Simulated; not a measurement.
# V2Mo in the C11b ordering: electron–phonon coupling and resistivity

Aim: how strongly do electrons couple to phonons in V2Mo in the C11b ordering, and what resistivity does that give? The first relaxation steps of the session are not shown, so no cell shown is the starting entry, unless a step says so.

Calculated with an electronic-structure code; DFT PBE, scalar-relativistic, plane waves, PAW; PAW set soft_1.

The structure was built from a prototype and need not be the compound's stable phase.

## Step 1: The cell after earlier relaxation steps

Symmetry: I4/mmm, No. 139, tetragonal system. The conventional cell has a = 3.047 Å, b = 3.047 Å, c = 9.137 Å, α = 90.00°, β = 90.00°, γ = 90.00°. Mo has 8 V at 2.64 Å nearest. V has 4 Mo at 2.64 Å and 4 V at 2.64 Å nearest. Farther neighbours are not listed.

## Step 2: Relaxing tightly for phonons

Phonons are second derivatives about the minimum, so the remaining forces must be small: the thresholds are tightened. Earlier relaxation steps are not shown.

Contents of input.yaml:

```yaml
crystal:
  lattice:
    - [3.0470929752, 0.0, 0.0]
    - [0.0, 3.0470929752, 0.0]
    - [1.5235464876, 1.5235464876, 4.5684243287]
  atoms:
    - { symbol: Mo, position: [0.0, 0.0, 0.0] }
    - { symbol: V, position: [0.666443501, 0.666443501, 0.6671129979] }
    - { symbol: V, position: [0.333556499, 0.333556499, 0.3328870021] }
kpoints:
  mp_grid: { grid: [10, 10, 10] }
hamiltonian:
  xc: pbe
  pseudopotentials: { kind: paw, paw: { folder: soft_1 } }
scf:
  occupations: { method: methfessel_paxton, width: 0.2 }
output:
  forces: true
  stress: true
  eigenvalues: true
relax:
  adjacent_minimum: "off"
  f_tol: 0.001
  max_steps: 60
  cell: { stress_tol: 0.01 }
```

Command:

```bash
$ dft run input.yaml --threads 4 --pin off --max-ram 12288MiB --backend cpu --events-out ev --progress --plain --runs-dir out
```

Numbers of over 12 decimals in the logs are rounded to 6 here.

The program printed:

```text
[the first part of the log is left out]
  E_vxc        = -511.810643  (∫ρ·V_xc dr)
  E_paw        = -5462.475871  (= ΣΔE_a)
  E_vpaw       = -583.745964  (= ΣTr[D̂ρ^β])
  E_aug_tail   = 0.002342  (compensation charges beyond the density's cutoff)
  E_ewald      = -4589.673546
  E_smearing   = -0.005323  (= −TS)
  E_closure    = 0.000000  (closes the sum)
  Σ components = -10781.140016   (vs F -10781.140016, Δ=0.00e0)
--- Forces (eV/Å), atoms counted from 1 ---
  atom   1  Mo     0.00000000     0.00000000     0.00000000
  atom   2  V      0.00000000     0.00000000     0.00027662
  atom   3  V     -0.00000000     0.00000000    -0.00027662
  max |Σ_I F_I| component: 5.42e-20 eV/Å
--- Stress (GPa, compression-positive) ---
        0.000947       0.000000       0.000000
        0.000000       0.000947       0.000000
        0.000000       0.000000       0.000532
  P = ⅓ Tr σ = 0.0008 GPa (0.008 kbar)
--- Band table (eV; the first three rows and the last of 102) ---
  k-point 0: bands = ["-45.6381", "-45.4881", "-42.0667", "-19.5805", "-19.4819", "-19.4819", "-19.2841", "-19.2457", "-19.2457", "-16.1627", "-15.9898", "-15.9898", "11.4669", "14.8229", "14.9694", "16.0601", "16.2162", "18.1090", "18.1090", "18.1350", "19.6618", "19.6618", "19.7221", "19.7221"]
  k-point 1: bands = ["-45.6370", "-45.4891", "-42.0668", "-19.5755", "-19.4848", "-19.4848", "-19.2863", "-19.2427", "-19.2427", "-16.1663", "-15.9898", "-15.9898", "11.5604", "14.7438", "14.8515", "15.9654", "16.4089", "18.0947", "18.0947", "18.1707", "19.2253", "19.2253", "20.2409", "20.2409"]
  k-point 2: bands = ["-45.6341", "-45.4920", "-42.0672", "-19.5620", "-19.4921", "-19.4921", "-19.2928", "-19.2352", "-19.2352", "-16.1756", "-15.9898", "-15.9898", "11.8350", "14.5485", "14.6280", "15.6648", "16.8534", "18.0556", "18.0556", "18.2767", "18.8614", "18.8614", "20.0679", "20.0934"]
  k-point 101: bands = ["-45.5375", "-45.5308", "-42.0103", "-19.7044", "-19.6884", "-19.4278", "-19.3515", "-19.3222", "-19.3044", "-16.2812", "-16.2800", "-16.1416", "14.3198", "15.1147", "15.8241", "15.9367", "16.8257", "16.9527", "17.0679", "18.6528", "19.1993", "20.4534", "20.5311", "20.6509"]
--- Relaxed structure (3 steps of the walk, 3 accepted, 1 SCFs on fresh bases) ---
  F+E_penalty+E_count = -10781.14001608 eV   max|allowed force component| = 2.766e-4 eV/Å   (the final SCF, on the basis selected at the relaxed cell)
  cell:  # Å, volume = 42.4087 Å³
    - [3.046774, 0.0, 0.0]
    - [0, 3.046774, 0.0]
    - [1.523387, 1.523387, 4.568505]
  atoms:
    - { symbol: Mo, position: [0, 0, 0] }
    - { symbol: V, position: [0.666432, 0.666432, 0.667135] }
    - { symbol: V, position: [0.333568, 0.333568, 0.332865] }
```

Wall time 4.3 s (4 threads of Intel Xeon Platinum 8488C (Sapphire Rapids), shared host); peak memory 0.57 GiB; 15 s of CPU time.

This run has no spin polarisation, although V can carry a moment.

Little changed from the start: no atom moved by 0.005 Å and no cell edge by 0.1 %.

This step gave:

* pressure: 8.08e-4 GPa
* volume per atom: 14.14 Å³/atom
* metallic on mesh: yes
* gap on the k-mesh: 0 eV

The largest force is now 2.8e-4 eV/Å and the largest stress component 9.5e-4 GPa, small enough for phonons.

## Step 3: Resistivity: q 2×2×2, k 8×8×8, scattering 12×12×12

Phonons, couplings and the Boltzmann equation in one run.

Contents of input.yaml:

```yaml
crystal:
  lattice:
    - [3.0467740872, 0.0, 0.0]
    - [0.0, 3.0467740872, 0.0]
    - [1.5233870436, 1.5233870436, 4.5685050552]
  atoms:
    - { symbol: Mo, position: [0.0, 0.0, 0.0] }
    - { symbol: V, position: [0.6664323616, 0.6664323616, 0.6671352769] }
    - { symbol: V, position: [0.3335676384, 0.3335676384, 0.3328647231] }
kpoints:
  mp_grid: { grid: [8, 8, 8] }
hamiltonian:
  xc: pbe
  pseudopotentials: { kind: paw, paw: { folder: soft_1 } }
scf:
  occupations: { method: methfessel_paxton, width: 0.2 }
output:
  eigenvalues: true
phonons:
  method: dfpt
  qmesh: [2, 2, 2]
  temperatures: { t_max: 1000, t_step: 50 }
  qpath:
    path:
      - [[0.0, 0.0, 0.0], [0.5, 0.5, 0.5], [0.5, 0.5, 0.75], [0.5, 0.0, 0.5], [0.0, 0.0, 0.0], [0.0, 0.0, 0.5], [0.44440416, 0.0, 0.72220208]]
      - [[0.55559584, 0.0, 0.27779792], [0.0, 0.0, 0.0]]
      - [[0.5, 0.5, 0.5], [0.55559584, 0.44440416, 0.5]]
      - [[0.44440416, 0.44440416, 0.94440416], [0.0, 0.0, 0.5]]
    npoints: 10
  electrical_resistivity:
    mesh: [12, 12, 12]
    temperatures: [20.0, 50.0, 77.0, 100.0, 150.0, 200.0, 300.0, 400.0, 600.0, 800.0]
```

The program printed:

```text
[the first part of the log is left out]
  E_nonlocal   = 311.371483
  E_hartree    = 1080.194228
  E_xc         = -407.059817
  E_vxc        = -511.808130  (∫ρ·V_xc dr)
  E_paw        = -5462.492259  (= ΣΔE_a)
  E_vpaw       = -583.774530  (= ΣTr[D̂ρ^β])
  E_aug_tail   = 0.002342  (compensation charges beyond the density's cutoff)
  E_ewald      = -4589.673546
  E_smearing   = -0.001142  (= −TS)
  E_closure    = 0.000000  (closes the sum)
  Σ components = -10781.149512   (vs F -10781.149512, Δ=0.00e0)
--- Band table (eV; the first three rows and the last of 59) ---
  k-point 0: bands = ["-45.6377", "-45.4876", "-42.0631", "-19.5831", "-19.4802", "-19.4802", "-19.2866", "-19.2438", "-19.2438", "-16.1619", "-15.9851", "-15.9851", "11.4669", "14.8234", "14.9733", "16.0583", "16.2172", "18.1096", "18.1096", "18.1375", "19.6615", "19.6615", "19.7222", "19.7222", "20.4233", "20.4320", "20.5849", "21.3492"]
  k-point 1: bands = ["-45.6360", "-45.4892", "-42.0633", "-19.5754", "-19.4845", "-19.4845", "-19.2902", "-19.2393", "-19.2393", "-16.1674", "-15.9851", "-15.9851", "11.6127", "14.7032", "14.8019", "15.9087", "16.5054", "18.0876", "18.0876", "18.1932", "19.1240", "19.1240", "20.2983", "20.3344", "20.3871", "20.3871", "20.4681", "21.5488"]
  k-point 2: bands = ["-45.6318", "-45.4933", "-42.0638", "-19.5557", "-19.4945", "-19.4945", "-19.2999", "-19.2289", "-19.2289", "-16.1805", "-15.9850", "-15.9850", "12.0347", "14.4317", "14.5246", "15.4379", "17.1240", "18.0307", "18.0307", "18.3578", "18.7201", "18.7201", "19.8832", "19.9160", "20.5894", "21.1359", "21.1359", "21.8474"]
  k-point 58: bands = ["-45.5371", "-45.5304", "-42.0067", "-19.6948", "-19.6948", "-19.4305", "-19.3540", "-19.3112", "-19.3112", "-16.2759", "-16.2759", "-16.1408", "14.3502", "15.0656", "15.8801", "15.8801", "16.8490", "17.0031", "17.0031", "18.9221", "18.9221", "20.4636", "20.5178", "20.6531", "20.6868", "21.2256", "21.7421", "23.9130"]
--- Phonons (Γ-DFPT): 4 representative perturbations + reference (Σ response iterations 18) ---
  ASR residual: 5.083e-5 → 0.000e0 eV/Å²; symmetrization residual: 1.967e-7 eV/Å²
  ASR residual per site (eV/Å²): 5.08e-5 1.78e-5 1.78e-5
  Γ frequencies (cm⁻¹): 0.00 0.00 0.00 218.21 218.21 223.20 223.20 260.00 275.24
--- Phonons (arbitrary-q DFPT): 4 irreducible q on the 2×2×2 mesh ---
  q = [0.0000, 0.0000, 0.0000] (star 1, of the zone-centre solve; hermiticity 3.20e-8, symmetrization 2.89e-13): -0.00 0.00 0.00 218.21 218.21 223.20 223.20 260.00 275.24
  q = [0.0000, 0.0000, -0.5000] (star 1, 4 solved perturbations in 308 linear systems a pass and spin channel, the states on 95 of 512 k-point pairs; hermiticity 2.22e-8, symmetrization 1.01e-12): 16.33 16.33 82.39 82.39 188.42 252.41 279.54 279.54 292.77
  q = [0.0000, -0.5000, 0.0000] (star 4, 6 solved perturbations on 150 of 512 k-point pairs; hermiticity 2.05e-8, symmetrization 7.87e-14): 137.11 150.14 166.86 192.46 212.79 230.09 255.41 268.39 271.13
  q = [-0.5000, -0.5000, 0.0000] (star 2, 4 solved perturbations in 490 linear systems a pass and spin channel, the states on 150 of 512 k-point pairs; hermiticity 1.50e-8, symmetrization 7.27e-13): 182.50 205.82 207.35 217.76 225.81 236.04 242.71 257.84 261.80
  sum rule: each row above includes the acoustic sum rule's correction from the zone centre's row sums; it moved no ω² by more than (0.38 cm⁻¹)²
  mesh force constants: q→R imaginary residual 1.30e-17; ASR residual 5.083e-5 → 0.000e0 eV/Å²; symmetrization residual 3.553e-15 eV/Å²
  interpolated dispersion: 94 rows × 9 modes
  density of states and harmonic sums: on the 22×22×14 q-mesh, interpolated from the force constants of a 2×2×2 supercell (no non-analytic term)
  largest difference from the sums on the solved wave vectors: F 3.27e-2 eV, S 6.39e-5 and C_V 3.13e-5 eV/K
  zero-point energy: 0.115312 eV/cell   skipped modes (ω ≤ 0): 29, of them read as no rigid motion or as one in doubt: 26 (1.181e-2 modes/cell left out, lowest -30.90 cm⁻¹)   left out of the sums: 1.36e-3 of the cell's modes: C_V's classical limit lies that fraction below 3 k_B per atom; for a crystal, a wire or a layer, F and S can be off by more, and a phonons.interpolated_qmesh denser along its periods is the remedy for the sampling
Error: electrical resistivity: the mode of lowest frequency at the wavevector [0.0000, 0.0000, 0.3333] is imaginary, -29.93 cm⁻¹ (written negative): every mode at the wavevectors of the force constants' own supercell is real, and this one is interpolated between them; take force constants of more repeats (phonons.supercell, under dfpt phonons.qmesh), or, with a block electrical_resistivity or superconductivity, name a file of force constants under which the crystal is stable (phonons.electron_phonon_force_constants)
The harmonic force constants that this run solved are whole in <dir>
```

The job ended after 55 s (4 threads; peak memory 0.98 GiB).

The run ended with an error.

The program's message: “electrical resistivity: the mode of lowest frequency at the wavevector [0.0000, 0.0000, 0.3333] is imaginary, -29.93 cm⁻¹ (written negative): every mode at the wavevectors of the force constants' own …”

The run stops because a mode is imaginary on the scattering mesh, where no scattering rate is defined; denser k meshes, other smearings and, between solved wavevectors, finer q meshes show whether the instability is real.

(Continued in part 2 of 3.)

[Logs are printed without paths, hosts, clocks, repeated set-up lines and the standing remarks that a program may print on its own settings, such as how far it seeks lower states.]

[Hosts, paths, dates, database ids (printed as entryN), source tags and the programs' standing remarks are cut or masked in the printed files.]
